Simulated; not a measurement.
## Random wurtzite alloy of AlN and GaN (72 atoms): a reference run and its variants

The cell holds 72 atoms: 18 Ga, 36 N and 18 Al. Its edges and angles: a = 9.451 Å, b = 9.452 Å, c = 10.167 Å, α = 90.0°, β = 90.0°, γ = 120.0°. It derives from AlN (wurtzite) and GaN, repeated 3×3×2. Wurtzite AlN, 3 x 3 x 2 conventional cells, 18 of 36 Al sites given to Ga at random (x = 0.500), lattice by Vegard's rule (a = 3.151 Å, c = 5.083 Å); not relaxed, displaced by a Gaussian of 0.02 Å.

Geometry: as built.

Reference run: Kohn-Sham DFT, PBE, PAW (set soft_2), plane waves, cutoff 420 eV, Γ point, fixed occupations.

- r.m.s. force component: 0.5859 eV/Å
- pressure: 5.511 GPa
- gap (highest filled to lowest empty level): 2.896 eV
- SCF cycles: 8
- time: 3.4 min on 4 threads of Arm Neoverse V2, shared host

Variants, in no order:
A. functional r2SCAN (500 eV)
B. functional revPBE
C. own harder PAW set (1020 eV)

Q: Order the variants from the smallest to the largest r.m.s. change of the forces.

C, B, A.

```csv
variant,"Δ force, r.m.s. (meV/Å)",share of r.m.s. force (%)
C. own harder PAW set (1020 eV),1.36,0.232
B. functional revPBE,12.2,2.08
A. functional r2SCAN (500 eV),24.1,4.11
```

[Logs are printed without paths, hosts, clocks, repeated set-up lines and the standing remarks that a program may print on its own settings, such as how far it seeks lower states.]

[Hosts, paths, dates, database ids (printed as entryN), source tags and the programs' standing remarks are cut or masked in the printed files.]
